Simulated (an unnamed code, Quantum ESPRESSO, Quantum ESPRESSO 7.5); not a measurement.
**Band line-up of the CdS/GaAs(110) superlattice, 5 + 5 layers, a = 5.728 Å**

Wanted: the band alignment of the CdS/GaAs(110) superlattice, 5 + 5 layers, a = 5.728 Å.

Method: plane-wave DFT, LDA, GBRV ultrasoft pseudopotentials (cross-check by the unnamed code with PAW datasets), in Quantum ESPRESSO 7.5.

### 1. The starting structure

The cell holds 20 atoms: 5 Cd, 5 S, 5 Ga and 5 As. Its edges and angles: a = 5.728 Å, b = 4.050 Å, c = 20.252 Å, α = 90.0°, β = 90.0°, γ = 90.0°. Regions: CdS, 10 atoms (5 Cd and 5 S); GaAs, 10 atoms (5 Ga and 5 As). The structure's axis is c.

### 2. The superlattice in the unnamed code, atoms held

The atoms stay on the ideal cubic sites, so that each half of the superlattice is the very crystal whose bulk edges are computed below.

input.yaml

```yaml
crystal:
  lattice:
    - [5.728, 0.0, 0.0]
    - [0.0, 4.0503076426, 0.0]
    - [0.0, 0.0, 20.2515382132]
  atoms:
    - { symbol: Cd, position: [0.0, 0.0, 0.0] }
    - { symbol: S, position: [0.25, 0.5, 0.0] }
    - { symbol: Cd, position: [0.5, 0.5, 0.1] }
    - { symbol: S, position: [0.75, 0.0, 0.1] }
    - { symbol: Cd, position: [0.0, 0.0, 0.2] }
    - { symbol: S, position: [0.25, 0.5, 0.2] }
    - { symbol: Cd, position: [0.5, 0.5, 0.3] }
    - { symbol: S, position: [0.75, 0.0, 0.3] }
    - { symbol: Cd, position: [0.0, 0.0, 0.4] }
    - { symbol: S, position: [0.25, 0.5, 0.4] }
    - { symbol: Ga, position: [0.5, 0.5, 0.5] }
    - { symbol: As, position: [0.75, 0.0, 0.5] }
    - { symbol: Ga, position: [0.0, 0.0, 0.6] }
    - { symbol: As, position: [0.25, 0.5, 0.6] }
    - { symbol: Ga, position: [0.5, 0.5, 0.7] }
    - { symbol: As, position: [0.75, 0.0, 0.7] }
    - { symbol: Ga, position: [0.0, 0.0, 0.8] }
    - { symbol: As, position: [0.25, 0.5, 0.8] }
    - { symbol: Ga, position: [0.5, 0.5, 0.9] }
    - { symbol: As, position: [0.75, 0.0, 0.9] }
kpoints:
  mp_grid: { grid: [6, 8, 1] }
hamiltonian:
  xc: lda
scf:
  occupations: { method: fermi_dirac, width: 0.02 }
  convergence: { dr2_threshold: 1.0e-08 }
output:
  eigenvalues: true
  write_potential: true
  write_density: true
  volumetric_format: npy
checkpoint:
  write: relax.run
  compress: false
  write_wavefunctions: false
```

Launch:

```bash
> dft run input.yaml --threads 8 --pin off --max-ram 16384MiB --backend cpu --events-out ev --progress --plain --runs-dir out
```

Numbers of over 12 decimals in the logs are rounded to 6 here.

The program printed:

```text
Engine: dft, x86_64-unknown-linux-gnu
Pseudopotentials: kind: paw
Pseudopotential: Cd, paw, valence charge 20, recommended cutoff 420 eV (normal), Cd.paw
Pseudopotential: S, paw, valence charge 6, recommended cutoff 420 eV (normal), S.paw
Pseudopotential: Ga, paw, valence charge 13, recommended cutoff 420 eV (normal), Ga.paw
Pseudopotential: As, paw, valence charge 15, recommended cutoff 420 eV (normal), As.paw
Functional definition: SPW92
  exchange = slater_x
  correlation = pw_c
Crystal: 20 atoms, lattice volume = 469.839 Å³
Basis set: ecut = 420 eV, 9217 PW (Γ)
Bands: 162, of which v1, the nominal top of the filled ones, is band 135 counted from 1 (134 counted from 0)
Symmetry: 4 space group operations
Space group: Pmm2 (ITA 25), of the structure as read, at distance tolerance 7.8e-5 Å
k-points: 20 of 48 (time reversal used)
Non-local potential: Cd, projectors of the file, l = 0: 3, l = 1: 2, l = 2: 2, l = 3: 1
Non-local potential: S, projectors of the file, l = 0: 2, l = 1: 2, l = 2: 2
Non-local potential: Ga, projectors of the file, l = 0: 2, l = 1: 2, l = 2: 3, l = 3: 1
Non-local potential: As, projectors of the file, l = 0: 2, l = 1: 2, l = 2: 3, l = 3: 1
PAW form: soft (Blöchl's): semilocal exchange-correlation on the pseudo side does not see the compensation charge
PAW frozen core: Cd, regenerated for the run's functional, and the local potential with it (the file was generated under x = pbe(κ = 0.804, μ = 0.219515), c = pbe(β = 0.066725))
PAW frozen core: S, regenerated for the run's functional, and the local potential with it (the file was generated under x = pbe(κ = 0.804, μ = 0.219515), c = pbe(β = 0.066725))
PAW frozen core: Ga, regenerated for the run's functional, and the local potential with it (the file was generated under x = pbe(κ = 0.804, μ = 0.219515), c = pbe(β = 0.066725))
PAW frozen core: As, regenerated for the run's functional, and the local potential with it (the file was generated under x = pbe(κ = 0.804, μ = 0.219515), c = pbe(β = 0.066725))
PAW one-centre angular grid: Cd, 590 points (default); XC on 64 Gauss nodes
PAW one-centre angular grid: S, 110 points (default); XC on 64 Gauss nodes
PAW one-centre angular grid: Ga, 590 points (default); XC on 64 Gauss nodes
PAW one-centre angular grid: As, 590 points (default); XC on 64 Gauss nodes
Initial density: superposition of atomic densities (neutral atoms: chi_scale 0, normalization atom), corrected by the library's trained network
Initial wavefunctions: pseudopotential atomic-orbital guess
Functional: x = slater, c = lda
SCF iter   1: F=—  HF=-87349.084105 eV  |F-HF|=—  |Δ(HF+E_count)|=         —  Δρ=7.14e-3  dr2=2.07e-1  ethr=1.77e-3  ⟨swp⟩=6.0  Hψ=11336  notcnv=0  defer=7
preconditioner: auto → Resta (q_TF=auto, 2.488 Å⁻¹)  ε∞=4.2  [insulator: Δε(μ)=0.155 eV  Ē_g=12.815 eV  σ=0.020 eV  W_gap=0.96  n_scr=130 (ndim 8)  ℏωp=23.0 eV  f_vac=0.105  D(μ)=0.08/eV (n_scr^D=0)  ε∞_Penn≈4.2]
SCF iter   2: F=—  HF=-87349.031359 eV  |F-HF|=—  |Δ(HF+E_count)|=   5.27e-2  Δρ=3.01e-3  dr2=3.62e-2  ethr=7.67e-5  ⟨swp⟩=2.0  Hψ=4960  notcnv=0  defer=420
SCF iter   3: F=—  HF=-87349.022667 eV  |F-HF|=—  |Δ(HF+E_count)|=   8.69e-3  Δρ=9.72e-4  dr2=3.68e-3  ethr=1.34e-5  ⟨swp⟩=2.0  Hψ=4188  notcnv=0  defer=420
SCF iter   4: F=—  HF=-87349.022115 eV  |F-HF|=—  |Δ(HF+E_count)|=   5.53e-4  Δρ=2.50e-4  dr2=3.58e-4  ethr=1.36e-6  ⟨swp⟩=2.0  Hψ=5120  notcnv=0  defer=420
SCF iter   5: F=—  HF=-87349.022106 eV  |F-HF|=—  |Δ(HF+E_count)|=   8.41e-6  Δρ=1.00e-4  dr2=5.88e-5  ethr=1.33e-7  ⟨swp⟩=2.0  Hψ=5115  notcnv=0  defer=420
SCF iter   6: F=—  HF=-87349.022122 eV  |F-HF|=—  |Δ(HF+E_count)|=   1.58e-5  Δρ=4.73e-5  dr2=1.02e-5  ethr=2.18e-8  ⟨swp⟩=2.0  Hψ=4620  notcnv=0  defer=420
SCF iter   7: F=—  HF=-87349.022198 eV  |F-HF|=—  |Δ(HF+E_count)|=   7.59e-5  Δρ=1.44e-5  dr2=1.24e-6  ethr=3.79e-9  ⟨swp⟩=2.0  Hψ=5120  notcnv=0  defer=420
SCF iter   8: F=—  HF=-87349.022198 eV  |F-HF|=—  |Δ(HF+E_count)|=   1.30e-7  Δρ=4.27e-6  dr2=6.94e-8  ethr=4.59e-10  ⟨swp⟩=2.0  Hψ=5120  notcnv=0  defer=420
SCF iter   9: F=-87349.022198 eV  HF=-87349.022198 eV  |F-HF|=1.62e-9  |Δ(HF+E_count)|=   3.10e-8  Δρ=1.17e-6  dr2=5.12e-9  ethr=3.70e-12  ⟨swp⟩=8.0  Hψ=12340  notcnv=0
SCF 1 converged in 9 iterations: F = -87349.022198 eV  dr2 = 5.12e-9
  greatest PAW one-centre occupation: 1.000 electrons in one spin orbital (limit 2), on the Cd atom at site 8 (counted from 0), in its partial waves of l = 0
SCF converged after 9 iterations
Free energy (F): -87349.022198 eV
Harris-Foulkes:  -87349.022198 eV  (|F-HF|=1.62e-9)
Internal energy: -87349.022046 eV  (E = F + TS)
E sigma→0 (E₀):  -87349.022122 eV
Entropy (-TS):   -0.000152 eV (-0.008 meV/atom)
Fermi energy:    7.815341 eV
--- Per-component energies (eV) ---
  E_band       = -4163.981445
  E_kinetic    = 4162.087027
  E_local      = -40141.363973  (includes V_loc(G=0)·N_el)
  E_nonlocal   = -841.271516
  E_hartree    = 19282.226910
  E_xc         = -2097.489372
  E_vxc        = -2236.401973  (∫ρ·V_xc dr)
  E_paw        = -40915.023459  (= ΣΔE_a)
  E_vpaw       = -3671.485249  (= ΣTr[D̂ρ^β])
  E_aug_tail   = -0.000529  (compensation charges beyond the density's cutoff)
  E_ewald      = -26821.804516
  E_core_change = 23.617382  (= ΣΔE_core)
  E_smearing   = -0.000152  (= −TS)
  E_closure    = 0.000000  (closes the sum)
  Σ components = -87349.022198   (vs F -87349.022198, Δ=0.00e0)
--- Band table (eV; the first three rows and the last of 20) ---
  k-point 0: bands = [... 131 lower, 7.4554, 7.4762, 7.4790, 7.7356, 7.8951, 9.3456, 9.4382, 9.4772, ... 23 higher]
  k-point 1: bands = [... 131 lower, 6.7262, 6.8111, 7.2990, 7.4831, 8.7966, 9.7567, 9.9829, 10.0058, ... 23 higher]
  k-point 2: bands = [... 131 lower, 6.2775, 6.2799, 6.6349, 7.3308, 9.4404, 9.8722, 10.1080, 10.1625, ... 23 higher]
  k-point 19: bands = [... 131 lower, 6.2086, 6.4657, 6.6841, 6.8648, 8.6759, 9.2916, 10.0350, 10.5405, ... 23 higher]
```

The job ended after 35 s (8 threads of AMD EPYC 7R43, shared host; peak memory 3.5 GiB; 4.3 min of CPU time).

Numbers from this step:

* free energy: -87349.0222 eV
* energy at zero smearing: -87349.0221 eV
* Fermi energy: 7.815 eV
* gap by band count: 0.1595 eV
* symmetry operations: 4

### 3. Self-consistent run of bulk CdS

Each bulk is run alone at the common lattice constant, to place its band edges against its own mean potential.

Level of this step: plane-wave DFT, LDA, GBRV ultrasoft pseudopotentials (Quantum ESPRESSO 7.5).

System of this step: CdS, zinc blende at a = 5.728 Å. The structure is cubic, space group F-43m (No. 216). The conventional cell has a = 5.728 Å, b = 5.728 Å, c = 5.728 Å, α = 90.00°, β = 90.00°, γ = 90.00°. Cd has 4 S at 2.48 Å nearest. Nearest to S lie 4 Cd at 2.48 Å. Farther neighbours and most contacts between anions are not listed.

a.in

```
&control
  prefix = 'a'
  outdir = './out'
  pseudo_dir = './pseudo'
  calculation = 'scf'
  tprnfor = .true.
/
&system
  ibrav = 0
  nat = 4
  ntyp = 2
  ecutwfc = 40
  ecutrho = 200
  occupations = 'smearing'
  smearing = 'fd'
  degauss = 0.002
/
&electrons
  conv_thr = 1e-07
  mixing_beta = 0.5
  electron_maxstep = 120
/
ATOMIC_SPECIES
  Cd  112.4140  cd_lda_v1.uspp.F.UPF
  S   32.0600  s_lda_v1.4.uspp.F.UPF
CELL_PARAMETERS angstrom
  5.72800000000000 0.00000000000000 0.00000000000000
  0.00000000000000 4.05030764263654 0.00000000000000
  0.00000000000000 0.00000000000000 4.05030764263654
ATOMIC_POSITIONS crystal
  Cd  0.000000000000 0.000000000000 0.000000000000
  S   0.250000000000 0.500000000000 0.000000000000
  Cd  0.500000000000 0.500000000000 0.500000000000
  S   0.750000000000 0.000000000000 0.500000000000
K_POINTS automatic
  6 8 8 0 0 0
```

Launch:

```bash
> OMP_NUM_THREADS=1 mpirun -n 8 pw.x -nk 8 -in a.in > a.out
```

The program printed:

```text
Program PWSCF v.7.5 starts
[citation notice left out]

     Parallel version (MPI & OpenMP), running on       8 processor cores
     Number of MPI processes:                 8
     Threads/MPI process:                     1

     MPI processes distributed on     1 nodes
[...]
Current dimensions of program PWSCF are:
     Max number of different atomic species (ntypx) = 10
     Max number of k-points (npk) =  40000
     Max angular momentum in pseudopotentials (lmaxx) =  4
     Found identity + ( -0.5000 -0.5000 -0.5000) symmetry
     This is a supercell, fractional translations are disabled
     Message from routine setup:
     using ibrav=0 with symmetry is DISCOURAGED, use correct ibrav instead

     K-points division:     npool     =       8
     Subspace diagonalization in iterative solution of the eigenvalue problem:
     a serial algorithm will be used

     G-vector sticks info
     --------------------
     sticks:   dense  smooth     PW     G-vecs:    dense   smooth      PW
     Sum        1315    1057    321                30245    21695    3609

     Using Slab Decomposition

     bravais-lattice index     =            0
     lattice parameter (alat)  =      10.8244  a.u.
     unit-cell volume          =     634.1261 (a.u.)^3
     number of atoms/cell      =            4
     number of atomic types    =            2
     number of electrons       =        36.00
     number of Kohn-Sham states=           22
     kinetic-energy cutoff     =      40.0000  Ry
     charge density cutoff     =     200.0000  Ry
     scf convergence threshold =      1.0E-07
     mixing beta               =       0.5000
     number of iterations used =            8  plain     mixing
     Exchange-correlation=  SLA  PZ   NOGX NOGC
                           (   1   1   0   0   0   0   0)

     celldm(1)=  10.824351  celldm(2)=   0.000000  celldm(3)=   0.000000
     celldm(4)=   0.000000  celldm(5)=   0.000000  celldm(6)=   0.000000

     crystal axes: (cart. coord. in units of alat)
               a(1) = (   1.000000   0.000000   0.000000 )
               a(2) = (   0.000000   0.707107   0.000000 )
               a(3) = (   0.000000   0.000000   0.707107 )

     reciprocal axes: (cart. coord. in units 2 pi/alat)
               b(1) = (  1.000000  0.000000  0.000000 )
               b(2) = (  0.000000  1.414214  0.000000 )
               b(3) = (  0.000000  0.000000  1.414214 )

     PseudoPot. # 1 for Cd read from file:
     ./pseudo/cd_lda_v1.uspp.F.UPF
     Pseudo is Ultrasoft + core correction, Zval = 12.0
     Generated by new atomic code, or converted to UPF format
     Using radial grid of  889 points,  6 beta functions with:
                l(1) =   0
                l(2) =   0
                l(3) =   1
                l(4) =   1
                l(5) =   2
                l(6) =   2
     Q(r) pseudized with  6 coefficients,  rinner =    1.000   1.000   1.000
                                                       1.000   1.000

     PseudoPot. # 2 for S  read from file:
     ./pseudo/s_lda_v1.4.uspp.F.UPF
     Pseudo is Ultrasoft + core correction, Zval =  6.0
     Generated by new atomic code, or converted to UPF format
     Using radial grid of  907 points,  6 beta functions with:
                l(1) =   0
                l(2) =   0
                l(3) =   1
                l(4) =   1
                l(5) =   2
                l(6) =   2
     Q(r) pseudized with  8 coefficients,  rinner =    1.300   1.300   1.300
                                                       1.300   1.300

     atomic species   valence    mass     pseudopotential
     Cd               12.00   112.41400     Cd( 1.00)
     S                 6.00    32.06000     S ( 1.00)

      8 Sym. Ops. (no inversion) found

   Cartesian axes

     site n.     atom                  positions (alat units)
         1        Cd     tau(   1) = (   0.0000000   0.0000000   0.0000000  )
         2        S      tau(   2) = (   0.2500000   0.3535534   0.0000000  )
         3        Cd     tau(   3) = (   0.5000000   0.3535534   0.3535534  )
         4        S      tau(   4) = (   0.7500000   0.0000000   0.3535534  )

     number of k points=    60  Fermi-Dirac smearing, width (Ry)=  0.0020
                       cart. coord. in units 2pi/alat
        k(    1) = (   0.0000000   0.0000000   0.0000000), wk =   0.0052083
        k(    2) = (   0.0000000   0.0000000   0.1767767), wk =   0.0208333
        k(    3) = (   0.0000000   0.0000000   0.3535534), wk =   0.0208333
        k(    4) = (   0.0000000   0.0000000   0.5303301), wk =   0.0208333
        k(    5) = (   0.0000000   0.0000000  -0.7071068), wk =   0.0104167
        k(    6) = (   0.0000000   0.1767767   0.1767767), wk =   0.0208333
        k(    7) = (   0.0000000   0.1767767   0.3535534), wk =   0.0416667
        k(    8) = (   0.0000000   0.1767767   0.5303301), wk =   0.0416667
        k(    9) = (   0.0000000   0.1767767  -0.7071068), wk =   0.0208333
        k(   10) = (   0.0000000   0.3535534   0.3535534), wk =   0.0208333
[...]
k(   60) = (  -0.5000000  -0.7071068  -0.7071068), wk =   0.0052083

     Dense  grid:    30245 G-vectors     FFT dimensions: (  50,  36,  36)

     Smooth grid:    21695 G-vectors     FFT dimensions: (  45,  32,  32)

     Check: negative core charge=   -0.000001

     Initial potential from superposition of free atoms

     starting charge      34.9999, renormalised to      36.0000

     negative rho (up, down):  3.849E-02 0.000E+00
     Starting wfcs are   26 randomized atomic wfcs

     Self-consistent Calculation

     iteration #  1     ecut=    40.00 Ry     beta= 0.50
     Davidson diagonalization with overlap
     ethr =  1.00E-02,  avg # of iterations =  3.1

     Threshold (ethr) on eigenvalues was too large:
     Diagonalizing with lowered threshold

     Davidson diagonalization with overlap
     ethr =  5.48E-04,  avg # of iterations =  2.0

     negative rho (up, down):  3.748E-02 0.000E+00

     total energy              =    -277.33224040 Ry
     estimated scf accuracy    <       0.20462205 Ry

     iteration #  2     ecut=    40.00 Ry     beta= 0.50
[...]
negative rho (up, down):  3.804E-02 0.000E+00

[...]
total energy              =    -277.39272431 Ry
     estimated scf accuracy    <       0.01724341 Ry

     iteration #  3     ecut=    40.00 Ry     beta= 0.50
[...]
negative rho (up, down):  3.847E-02 0.000E+00

[...]
total energy              =    -277.39426285 Ry
     estimated scf accuracy    <       0.00201716 Ry

     iteration #  4     ecut=    40.00 Ry     beta= 0.50
[...]
negative rho (up, down):  3.846E-02 0.000E+00

[...]
total energy              =    -277.39458855 Ry
     estimated scf accuracy    <       0.00028121 Ry

     iteration #  5     ecut=    40.00 Ry     beta= 0.50
[...]
negative rho (up, down):  3.852E-02 0.000E+00

[...]
total energy              =    -277.39473713 Ry
     estimated scf accuracy    <       0.00000781 Ry

     iteration #  6     ecut=    40.00 Ry     beta= 0.50
[...]
negative rho (up, down):  3.857E-02 0.000E+00

[...]
total energy              =    -277.39475344 Ry
     estimated scf accuracy    <       0.00001231 Ry

     iteration #  7     ecut=    40.00 Ry     beta= 0.50
[...]
negative rho (up, down):  3.857E-02 0.000E+00

[...]
total energy              =    -277.39475766 Ry
     estimated scf accuracy    <       0.00000170 Ry

     iteration #  8     ecut=    40.00 Ry     beta= 0.50
[...]
negative rho (up, down):  3.857E-02 0.000E+00

[...]
End of self-consistent calculation

          k = 0.0000 0.0000 0.0000 (  2725 PWs)   bands (ev):

    -6.6803  -6.0139  -1.8976  -1.8976  -1.8976  -1.6802  -1.4851  -1.4851
    -1.3313  -1.3312  -1.2262  -0.8346   1.7454   3.9272   3.9272   6.0798
     6.0798   6.0798   7.0208   9.2892  10.2714  12.3563

          k = 0.0000 0.0000 0.1768 (  2723 PWs)   bands (ev):

    -6.6304  -6.0154  -1.8828  -1.8738  -1.8667  -1.6716  -1.5028  -1.4883
    -1.3376  -1.3279  -1.2417  -0.7637   1.7466   3.6193   4.0336   5.2648
     5.8712   6.0307   7.7464   9.6109  10.6048  12.1201

          k = 0.0000 0.0000 0.3536 (  2715 PWs)   bands (ev):

    -6.4978  -6.0288  -1.8408  -1.8178  -1.7556  -1.6810  -1.5529  -1.4444
    -1.3506  -1.3132  -1.2787  -0.6623   1.7261   3.1961   4.1258   4.3278
     5.2897   5.8725   8.6990  10.0597  11.4521  11.8596

          k = 0.0000 0.0000 0.5303 (  2694 PWs)   bands (ev):

    -6.3283  -6.0757  -1.7783  -1.7609  -1.7034  -1.6247  -1.5458  -1.3791
    -1.3574  -1.3186  -1.2682  -0.7587   1.8006   3.0812   3.2507   4.5048
     4.7438   5.5891   9.5943  10.4101  11.7900  11.9915

          k = 0.0000 0.0000-0.7071 (  2720 PWs)   bands (ev):

    -6.1762  -6.1762  -1.7250  -1.7249  -1.7037  -1.7036  -1.3773  -1.3773
    -1.3475  -1.3473  -1.0720  -1.0720   2.2613   2.2613   3.7550   3.7550
     5.1934   5.1934  10.2911  10.2912  11.9824  11.9824

          k = 0.0000 0.1768 0.1768 (  2713 PWs)   bands (ev):

    -6.5824  -6.0150  -1.8601  -1.8465  -1.8465  -1.6585  -1.5497  -1.4528
    -1.3518  -1.3161  -1.2589  -0.7098   1.7529   3.6794   3.7670   4.9593
     5.7002   5.7003   8.2446  10.0517  10.8116  11.6553

[...]
the Fermi energy is     6.5681 ev

!    total energy              =    -277.39475807 Ry
     estimated scf accuracy    <          8.1E-09 Ry
     smearing contrib. (-TS)   =      -0.00000000 Ry
     internal energy E=F+TS    =    -277.39475807 Ry

     The total energy is F=E-TS. E is the sum of the following terms:
     one-electron contribution =     -72.00661426 Ry
     hartree contribution      =      63.32202413 Ry
     xc contribution           =     -94.88839662 Ry
     ewald contribution        =    -173.82177133 Ry

     convergence has been achieved in   8 iterations

     negative rho (up, down):  3.857E-02 0.000E+00

     Forces acting on atoms (cartesian axes, Ry/au):

     atom    1 type  1   force =     0.00000000    0.00000000    0.00000000
     atom    2 type  2   force =     0.00000702    0.00000000    0.00000000
     atom    3 type  1   force =     0.00000000    0.00000000    0.00000000
     atom    4 type  2   force =    -0.00000702    0.00000000    0.00000000

     Total force =     0.000010     Total SCF correction =     0.000054
     SCF correction compared to forces is large: reduce conv_thr to get better values

[...]
=------------------------------------------------------------------------------=
   JOB DONE.
=------------------------------------------------------------------------------=
```

Read from the output:

```
free energy  : -3774.1480 eV
Fermi energy : 6.568 eV
```

The run needed 8 iterations to bring the estimated error under 1e-07 Ry.

[end of part 1 of 7]

[Logs are printed without paths, hosts, clocks, repeated set-up lines and the standing remarks that a program may print on its own settings, such as how far it seeks lower states.]

[Hosts, paths, dates, database ids (printed as entryN), source tags and the programs' standing remarks are cut or masked in the printed files.]

[Maps of the electrostatic potential energy from the unnamed code leave out the sawtooth potential of an applied field or a dipole correction, so their vacuum need not be flat; planar profiles and work functions include it.]
